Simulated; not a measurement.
# Simulated STM of Pb(221), part 2 of 3

What would an STM show on Pb(221) at several biases?

Plane-wave DFT, PBE-D3(BJ), built-in PAW (the session's first sound run).

So far, work function, upper face (eV): step 2 (relaxing the slab) 3.74.

## Step 3: Band densities for the images

This step: plane-wave DFT, PBE-D3(BJ), built-in PAW; Tersoff-Hamann images.

In the Tersoff-Hamann model the current follows the density of the states between the Fermi level and the bias, at the tip's place. That density is a faint tail, so the mesh is dense, empty bands are added and converged tightly, and narrow windows give the spectrum.

File input.yaml:

```yaml
crystal:
  lattice:
    - [3.50017857, 0.0, 0.0]
    - [0.0, 10.5005357, 0.0]
    - [0.0, 0.0, 25.25]
  atoms:
    - { symbol: Pb, position: [0.5, 0.83333333, 0.3366336634] }
    - { symbol: Pb, position: [0.0, 0.11111111, 0.3693069307] }
    - { symbol: Pb, position: [0.5, 0.38888889, 0.401980198] }
    - { symbol: Pb, position: [0.0, 0.6645689151, 0.4302194514] }
    - { symbol: Pb, position: [0.5, 0.9411104363, 0.4636248092] }
    - { symbol: Pb, position: [0.0, 0.2255052884, 0.4973433269] }
    - { symbol: Pb, position: [0.5, 0.5050304448, 0.531556312] }
    - { symbol: Pb, position: [0.0, 0.7821922546, 0.5669102563] }
    - { symbol: Pb, position: [0.5, 0.0624444471, 0.5909453065] }
    - { symbol: Pb, position: [0.0, 0.3383679324, 0.6285480569] }
    - { symbol: Pb, position: [0.5, 0.6025462281, 0.6571741183] }
kpoints:
  mp_grid: { grid: [18, 6, 1] }
hamiltonian:
  xc: pbe
  dispersion: d3bj
scf:
  occupations: { method: fermi_dirac, width: 0.05 }
  convergence: { dr2_threshold: 1.0e-09 }
  n_extra_bands: 23
efield:
  axis: 3
  dipole_correction: true
  ramp_position: 0.97
  ramp_width: 0.06
output:
  band_densities:
    - { e_range: [-0.05, 0] }
    - { e_range: [-0.4, 0] }
    - { e_range: [-1.2, 0] }
    - { e_range: [0, 0.05] }
    - { e_range: [0, 0.4] }
    - { e_range: [0, 1.2] }
    - { e_range: [-2.0, -1.8] }
    - { e_range: [-1.8, -1.6] }
    - { e_range: [-1.6, -1.4] }
    - { e_range: [-1.4, -1.2] }
    - { e_range: [-1.2, -1.0] }
    - { e_range: [-1.0, -0.8] }
    - { e_range: [-0.8, -0.6] }
    - { e_range: [-0.6, -0.4] }
    - { e_range: [-0.4, -0.2] }
    - { e_range: [-0.2, 0.0] }
    - { e_range: [0.0, 0.2] }
    - { e_range: [0.2, 0.4] }
    - { e_range: [0.4, 0.6] }
    - { e_range: [0.6, 0.8] }
    - { e_range: [0.8, 1.0] }
    - { e_range: [1.0, 1.2] }
    - { e_range: [1.2, 1.4] }
    - { e_range: [1.4, 1.6] }
    - { e_range: [1.6, 1.8] }
    - { e_range: [1.8, 2.0] }
  band_residual_tolerance: 0.0001
  dos: { projected: true, e_range: [-5, 4] }
  write_potential: true
  write_density: true
  volumetric_format: npy
```

The run is started by

```bash
$ dft run input.yaml --threads 4 --pin off --max-ram 6144MiB --backend cpu --events-out ev --progress --plain --runs-dir out
```

Numbers of over 12 decimals in the logs are rounded to 6 here.

What it wrote:

```text
[...]
Crystal: 11 atoms, lattice volume = 928.032 Å³
Basis set: ecut = 420 eV, 18097 PW (Γ)
Bands: 100, of which v1, the nominal top of the filled ones, is band 77 counted from 1 (76 counted from 0)
Symmetry: 2 space group operations
[...]
k-points: 40 of 108 (time reversal used)
[...]
SCF iter   1: F=—  HF=-130972.265337 eV  |F-HF|=—  |Δ(HF+E_count)|=         —  Δρ=1.17e-3  dr2=5.28e-2  ethr=1.77e-3  p=-0.002 e·Å  D=-4.65e-4 V/Å  ΔV_dip=0.01 eV  dr2_dipole=4.13e-4  V_vac-E_F(+/−)=3.70/3.69 eV  ⟨swp⟩=6.6  Hψ=16289  notcnv=0  defer=256
[...]
SCF iter   9: F=-130972.263883 eV  HF=-130972.263883 eV  |F-HF|=1.46e-11  |Δ(HF+E_count)|=  4.51e-10  Δρ=9.16e-8  dr2=9.86e-11  ethr=1.00e-12  p=-0.003 e·Å  D=-5.73e-4 V/Å  ΔV_dip=0.01 eV  dr2_dipole=6.17e-13  V_vac-E_F(+/−)=3.77/3.75 eV  ⟨swp⟩=18.0  Hψ=21615  notcnv=0
SCF 1 converged in 9 iterations: F = -130972.263883 eV  dr2 = 9.86e-11
[...]
SCF converged after 9 iterations
Free energy (F): -130972.263883 eV
[...]
Internal energy: -130972.218807 eV  (E = F + TS)
E sigma→0 (E₀):  -130972.241345 eV
Entropy (-TS):   -0.045076 eV (-4.098 meV/atom)
Fermi energy:    1.535751 eV
Dipole field:    D = -0.000573 V/Å  (p = -0.002938 e·Å, saw-weighted, corrected)
Work function:   Φ+ = 3.7685 eV   Φ− = 3.7540 eV
[...]
--- Band table (eV; the first three rows and the last of 40) ---
  k-point 0: bands = [... 73 lower, 1.3514, 1.4557, 1.7530, 2.4674, 3.2403, 3.4257, 3.5182, 3.9933, ... 19 higher]
  k-point 1: bands = [... 73 lower, 1.2345, 1.4084, 1.7914, 2.6658, 2.9943, 3.1687, 3.5413, 3.9025, ... 19 higher]
  k-point 2: bands = [... 73 lower, 0.9869, 1.3189, 1.7424, 2.4638, 2.7558, 3.0243, 3.3215, 3.8738, ... 19 higher]
  k-point 39: bands = [... 73 lower, -0.5719, -0.4673, -0.4046, 0.0612, 0.9302, 1.1668, 2.1919, 2.4808, ... 19 higher]
--- Band densities, each state counted as filled ---
  window                                       electrons  max residual (eV)  cut levels
  e_range: [-0.05, 0]                           0.148148             5.2e-6           0
  e_range: [-0.4, 0]                            2.722222             5.2e-6           0
  e_range: [-1.2, 0]                            7.333333             5.2e-6           0
  e_range: [0, 0.05]                            0.148148             3.9e-6           0
  e_range: [0, 0.4]                             2.648148             3.7e-5           0
  e_range: [0, 1.2]                             7.574074             3.7e-5           0
  e_range: [-2, -1.8]                           1.796296             1.6e-6           0
  e_range: [-1.8, -1.6]                         1.592593             1.6e-6           0
  e_range: [-1.6, -1.4]                         1.481481             1.2e-6           0
  e_range: [-1.4, -1.2]                         1.314815             1.3e-6           0
  e_range: [-1.2, -1]                           1.074074             1.3e-6           0
  e_range: [-1, -0.8]                           0.907407             9.6e-7           0
  e_range: [-0.8, -0.6]                         1.351852             2.1e-6           0
  e_range: [-0.6, -0.4]                         1.277778             2.5e-6           0
  e_range: [-0.4, -0.2]                         1.203704             2.1e-6           0
  e_range: [-0.2, 0]                            1.518519             5.2e-6           0
  e_range: [0, 0.2]                             1.092593             3.0e-5           0
  e_range: [0.2, 0.4]                           1.555556             3.7e-5           0
  e_range: [0.4, 0.6]                           1.092593             3.7e-5           0
  e_range: [0.6, 0.8]                           0.962963             3.3e-5           0
  e_range: [0.8, 1]                             1.462963             3.4e-5           0
  e_range: [1, 1.2]                             1.407407             3.0e-5           0
  e_range: [1.2, 1.4]                           1.944444             3.5e-5           0
  e_range: [1.4, 1.6]                           1.814815             3.3e-5           0
  e_range: [1.6, 1.8]                           1.777778             3.1e-5           0
  e_range: [1.8, 2]                             1.648148             3.5e-5           0
```

It took 1.8 min on 4 threads of Intel Xeon Platinum 8488C (Sapphire Rapids), shared host; peak memory 4.7 GiB; 6.9 min of CPU time.

Numbers from this step:

```
energy at zero smearing   : -130972.2413 eV
work function, upper face : 3.768 eV
dipole along the normal   : -0.002938 e·Å
decay constant at -0.05 V : 1.110 Å⁻¹
decay constant at -0.4 V  : 1.068 Å⁻¹
decay constant at -1.2 V  : 1.096 Å⁻¹
decay constant at +0.05 V : 1.064 Å⁻¹
decay constant at +0.4 V  : 1.023 Å⁻¹
decay constant at +1.2 V  : 0.9550 Å⁻¹
```

Tip height over the top atom over a1 and a2. Constant current at the density 8.992e-07 e/Å^3, sample bias +0.05 V.

Ten even steps from '_' (2.62 Å) to '@' (4.46 Å):
```
________________________________________________
________________________________________________
::::::::::::::::..................::::::::::::::
====================----------==================
**************++++++++++++++++++++++************
################################################
%%%%%%%%%%%%%%%%%%%%%%%%%%%%%%%%%%%%%%%%%%%%%%%%
@@@@@@@@@@@@@@@@@@@@@@@@@@@@@@@@@@@@@@@@@@@@@@@@
@@@@@@@@@@@@@@@@@@@@@@@@@@@@@@@@@@@@@@@@@@@@@@@@
@@@@@@@@@@@@@@@@@@@@@@@@@@@@@@@@@@@@@@@@@@@@@@@@
@@@@@@@@@@@@@@@@@@@@@@@@@@@@@@@@@@@@@@@@@@@@@@@@
@@@@@@@@@@@@@@@@@@@@@@@@@@@@@@@@@@@@@@@@@@@@@@@@
@@@@@@@@@@@@@@@@@@@@@@@@@@@@@@@@@@@@@@@@@@@@@@@@
%%%%%%%%%%%%%%%%%%%%%%%%%%%%%%%%%%%%%%%%%%%%%%%%
################################################
################################################
************************************************
++++++++++++++++++++++++++++++++++++++++++++++++
++++++++++==============================++++++++
================================================
------------------------------------------------
::::::::::::::::::::::::::::::::::::::::::::::::
................................................
________________________________________________
```
Columns: a1 from 0 to 0.958; rows upwards: a2 from 0 to 0.958.

Tip height over the top atom over a1 and a2. Constant current at the density 6.070e-05 e/Å^3, sample bias +1.2 V.

Ten even steps from '0' (2.95 Å) to '9' (4.49 Å):
```
000000000111111100000000
111222222222222222222211
333334444444444444443333
555555556666666665555555
777777777777777777777777
888888888888888888888888
888899999999999999999888
999999999999999999999999
999999999999999999999999
999999999999999999999999
888999999999999999999988
888888888888888888888888
777777777888888877777777
666667777777777777776666
666666666666666666666666
555555555555555555555555
444444444444444444444444
444444433333333333444444
333333333332223333333333
222222222222222222222222
111111111111111111111111
000000000000000000000000
000000000000000000000000
000000000000000000000000
```
Columns: a1 from 0 to 0.958; rows upwards: a2 from 0 to 0.958.

Tip height over the top atom over a1 and a2. Constant current at the density 2.960e-07 e/Å^3, sample bias -0.05 V.

Values in Å, 12 rows by 16 columns, each cell a mean:
```
3.08 3.08 3.08 3.09 3.09 3.10 3.10 3.10 3.10 3.10 3.10 3.09 3.09 3.09 3.08 3.08
4.06 4.06 4.06 4.07 4.07 4.08 4.08 4.08 4.08 4.08 4.08 4.07 4.07 4.07 4.06 4.06
4.43 4.43 4.43 4.43 4.44 4.44 4.45 4.45 4.45 4.45 4.45 4.44 4.44 4.43 4.43 4.43
4.51 4.51 4.51 4.52 4.52 4.52 4.53 4.53 4.53 4.53 4.53 4.52 4.52 4.52 4.51 4.51
4.34 4.34 4.34 4.34 4.34 4.34 4.34 4.34 4.34 4.34 4.34 4.34 4.34 4.34 4.34 4.34
3.85 3.85 3.84 3.84 3.82 3.81 3.80 3.80 3.79 3.80 3.81 3.82 3.83 3.84 3.85 3.85
3.46 3.46 3.48 3.49 3.51 3.52 3.53 3.54 3.54 3.54 3.53 3.52 3.50 3.49 3.47 3.46
3.56 3.56 3.58 3.60 3.63 3.65 3.67 3.68 3.68 3.68 3.66 3.65 3.62 3.60 3.57 3.56
3.65 3.65 3.66 3.67 3.68 3.69 3.70 3.71 3.71 3.71 3.70 3.69 3.68 3.67 3.66 3.65
3.60 3.60 3.60 3.60 3.60 3.60 3.60 3.60 3.60 3.60 3.60 3.60 3.60 3.60 3.60 3.60
3.34 3.34 3.33 3.33 3.33 3.32 3.32 3.32 3.32 3.32 3.32 3.32 3.33 3.33 3.34 3.34
2.72 2.72 2.72 2.72 2.73 2.73 2.73 2.73 2.73 2.73 2.73 2.73 2.73 2.72 2.72 2.72
```
Columns: a1 from 0 to 0.958; rows upwards: a2 from 0 to 0.958.

Tip height over the top atom over a1 and a2. Constant current at the density 2.432e-04 e/Å^3, sample bias -0.4 V.

Ten even steps from '0' (1.59 Å) to '9' (3.04 Å):
```
000000000000000000000000
000000000000000000000000
000000000000000000000000
111111222222222222211111
333444444444444444444433
666666666677777666666666
777778888888888888887777
888889999999999999998888
999999999999999999999999
999999999999999999999999
888888899999999999888888
777777788888888888777777
666666666666666666666666
555555555555555555555555
555555555555555555555555
666555555555555555555566
655555555555555555555555
555555555444444455555555
444444444444444444444444
333333333333333333333333
222222222222222222222222
222222222222222222222222
111111111111111111111111
000000111111111111100000
```
Columns: a1 from 0 to 0.958; rows upwards: a2 from 0 to 0.958.

Density over a1 and a2. Constant height 4 Å over the top atom, sample bias -0.05 V.

Ten even steps from '_' (0.01 × 1e-6 e/Å³) to '@' (1.02 × 1e-6 e/Å³):
```
________________________________________________
................................................
::::::::::::::::::::::::::::::::::::::::::::::::
================================================
************************************************
%%%%%%%%%%%%%%%%%%%%%%%%%%%%%%%%%%%%%%%%%%%%%%%%
@@@@@@@@@@@@@@@@@@@@@@@@@@@@@@@@@@@@@@@@@@@@@@@@
%%%%%%%%@@@@@@@@@@@@@@@@@@@@@@@@@@@@@@@@@@%%%%%%
################################################
================================================
::::::::::::::::::::::::::::::::::::::::::::::::
................................................
________________________________________________
________________________________________________
__________________..............________________
______......................................____
................................................
................................................
................................................
________________________________________________
________________________________________________
________________________________________________
________________________________________________
________________________________________________
```
Columns: a1 from 0 to 0.958; rows upwards: a2 from 0 to 0.958.

The local density of states 4 A over the top atom by energy, zero at the Fermi level; values in e/(Å³ eV):

```
energy (eV)  mean over the cell  over Pb (atom 11)
      -1.90              5.3e-6             1.7e-5
      -1.70              4.7e-6             1.4e-5
      -1.50              6.7e-6             2.0e-5
      -1.30              7.4e-6             2.4e-5
      -1.10              1.1e-5             3.3e-5
      -0.90              1.6e-5             4.2e-5
      -0.70              3.7e-5             1.0e-4
      -0.50              2.1e-5             5.2e-5
      -0.30              1.9e-5             4.0e-5
      -0.10              3.3e-5             9.2e-5
      -0.03              5.9e-6             1.4e-5
       0.03              1.8e-5             4.8e-5
       0.10              2.2e-5             5.9e-5
       0.30              5.1e-5             1.2e-4
       0.50              4.9e-5             1.6e-4
       0.70              3.4e-5             1.0e-4
       0.90              7.3e-5             2.0e-4
       1.10              7.4e-5             2.0e-4
       1.30              1.3e-4             3.5e-4
       1.50              1.6e-4             3.5e-4
       1.70              2.5e-4             6.5e-4
       1.90              2.0e-4             5.2e-4
```

States from 0 to 1.2 eV. Planar mean of the window's density against height over the top atom:

```
height over the top atom (Å)  planar mean of the window's density (e/Å³)
                        1.50                                     0.00547
                        1.75                                     0.00369
                        2.00                                     0.00243
                        2.25                                     0.00157
                        2.50                                     0.00100
                        2.75                                      6.3e-4
                        3.00                                      4.0e-4
                        3.25                                      2.5e-4
                        3.50                                      1.6e-4
                        3.75                                      9.8e-5
                        4.00                                      6.1e-5
                        4.25                                      3.8e-5
                        4.50                                      2.3e-5
                        4.75                                      1.4e-5
                        5.00                                      8.8e-6
                        5.25                                      5.4e-6
                        5.50                                      3.3e-6
                        5.75                                      2.1e-6
                        6.00                                      1.3e-6
                        6.25                                      7.8e-7
                        6.50                                      4.9e-7
                        6.75                                      3.0e-7
                        7.00                                      1.9e-7
```

Projected DOS per atom over height of the atomic layer and energy from the Fermi level. Layers: Pb Pb Pb Pb Pb Pb Pb Pb Pb Pb Pb from below.

Values in states/eV, 22 rows by 11 columns, each cell a mean:
```
0.60 0.79 0.70 0.64 0.74 1.12 0.77 0.63 0.68 0.73 0.63
0.62 0.68 0.61 0.76 0.67 0.53 0.68 0.74 0.59 0.67 0.64
0.75 0.63 0.60 0.74 0.71 0.51 0.68 0.69 0.60 0.62 0.75
0.84 0.88 0.77 0.86 0.82 0.96 0.84 0.83 0.81 0.85 0.88
0.84 0.84 0.69 0.69 0.68 0.81 0.73 0.73 0.67 0.78 0.84
0.92 0.91 0.77 0.65 0.70 0.75 0.65 0.69 0.82 0.89 0.84
0.98 0.81 0.79 0.70 0.58 0.68 0.56 0.74 0.74 0.88 0.87
0.75 0.55 0.64 0.49 0.45 0.30 0.44 0.53 0.64 0.58 0.69
0.81 0.53 0.76 0.41 0.41 0.29 0.43 0.44 0.73 0.52 0.73
0.76 0.57 0.70 0.46 0.38 0.33 0.37 0.46 0.66 0.55 0.70
0.68 0.72 0.70 0.52 0.48 0.51 0.49 0.57 0.68 0.70 0.65
0.80 0.53 0.50 0.50 0.49 0.46 0.50 0.50 0.49 0.56 0.75
0.65 0.53 0.45 0.52 0.47 0.45 0.45 0.50 0.48 0.54 0.66
0.70 0.69 0.56 0.60 0.59 0.54 0.59 0.62 0.60 0.65 0.68
0.70 0.85 0.80 0.84 0.90 0.97 0.87 0.84 0.81 0.79 0.68
0.55 0.72 0.77 0.78 0.83 0.88 0.85 0.77 0.74 0.74 0.60
0.33 0.38 0.46 0.51 0.48 0.46 0.49 0.50 0.45 0.42 0.37
0.18 0.22 0.28 0.31 0.34 0.35 0.35 0.30 0.28 0.23 0.20
0.04 0.07 0.10 0.12 0.14 0.14 0.14 0.12 0.11 0.07 0.05
0.00 0.00 0.00 0.00 0.00 0.00 0.00 0.00 0.00 0.00 0.00
0.00 0.00 0.00 0.00 0.00 0.00 0.00 0.00 0.00 0.00 0.00
0.00 0.00 0.00 0.00 0.00 0.00 0.00 0.00 0.00 0.00 0.00
```
Columns: height of the atomic layer (Å) from 8.5 to 16.6 (not evenly spaced); rows upwards: energy from the Fermi level (eV) from -4.97 to 3.92.

Band density in the cb plane at fractional x = 0.500, with atoms of Pb within 0.2 Å of it.

Ten even steps from '0' (0.00 × 1e-3 Å⁻³) to '9' (1.74 × 1e-3 Å⁻³), each cell a mean:
```
00000023443111233221002331001100000000000000
00000124565311231122111122100000000000000000
00000012534321233333321111111000000000000000
00000002521221112333332211111110000000000000
00000104610111000112333321111221100000000000
00001232211000111111233321111233211000000000
00001244432101122211122321001345431000000000
00001123332211234321111111001233432100000000
00000112222222234332110011110156121000000000
00000001122333223332110001231263000000000000
00000000112233322222122211244352000000000000
00000000001233321111221222135654210000000000
00000000000012332001222331013554210000000000
00000000112037222100123421012343210000000000
00000000244354211100122210013443210000000000
00000001368673101110011000023443110000000000
00000001258975310011000000013332100000000000
00000001235664210000000000012221100000000000
00000001123332100000000000123221100000000000
00000011233211100001111002466431000000000000
00000012344311001111121102479742100000000000
00000012344310011111123112669952100000000000
00000012333210122110124338546741000000000000
00000012332100233210013423113321000000000000
```
Columns run along c (16.0 Å, from fractional 0.22 to 0.86 of the cell), rows up along b (10.5 Å). Atoms in or near the plane, at fractional coordinates: Pb at (0.34, 0.83), Pb at (0.40, 0.39), Pb at (0.46, 0.94), Pb at (0.53, 0.51), Pb at (0.59, 0.06), Pb at (0.66, 0.60).

Band density in the cb plane at fractional x = 0.500, with atoms of Pb within 0.2 Å of it.

Ten even steps from '0' (0.00 × 1e-2 Å⁻³) to '9' (2.37 × 1e-2 Å⁻³), each cell a mean:
```
00000122332211223432223332245421000000000000
00001233333322333332222223343211000000000000
00012432323433343333221122332210000000000000
00013426752543344443222222222110000000000000
00013424642543322221122222222211000000000000
00012442224433221111112222222222110000000000
00001233333332211110111122334333321000000000
00000112222222221111111223344322332100000000
00000001112222222112223333453354243200000000
00000000112222211123444444452477344210000000
00000000122332211123333343343133343100000000
00000001123433222222233332223333432100000000
00000001245322344222243222112333211000000000
00000001355364377422222221112222110000000000
00000012464699679532122222222222110000000000
00000011355345598532111122222332210000000000
00000001234445775322111112222222110000000000
00000011223344443221111112222222100000000000
00000011222222221111111223322221100000000000
00000012222222111111223566543221100000000000
00000112332222211111246875334421100000000000
00000112332222221112358957634532100000000000
00000112222222222222248759974642100000000000
00000112222111222222235633425532100000000000
```
Columns run along c (16.0 Å, from fractional 0.22 to 0.86 of the cell), rows up along b (10.5 Å). Atoms in or near the plane, at fractional coordinates: Pb at (0.34, 0.83), Pb at (0.40, 0.39), Pb at (0.46, 0.94), Pb at (0.53, 0.51), Pb at (0.59, 0.06), Pb at (0.66, 0.60).

(Continued in part 3 of 3.)

[Logs are printed without paths, hosts, clocks, repeated set-up lines and the standing remarks that a program may print on its own settings, such as how far it seeks lower states.]

[Hosts, paths, dates, database ids (printed as entryN), source tags and the programs' standing remarks are cut or masked in the printed files.]
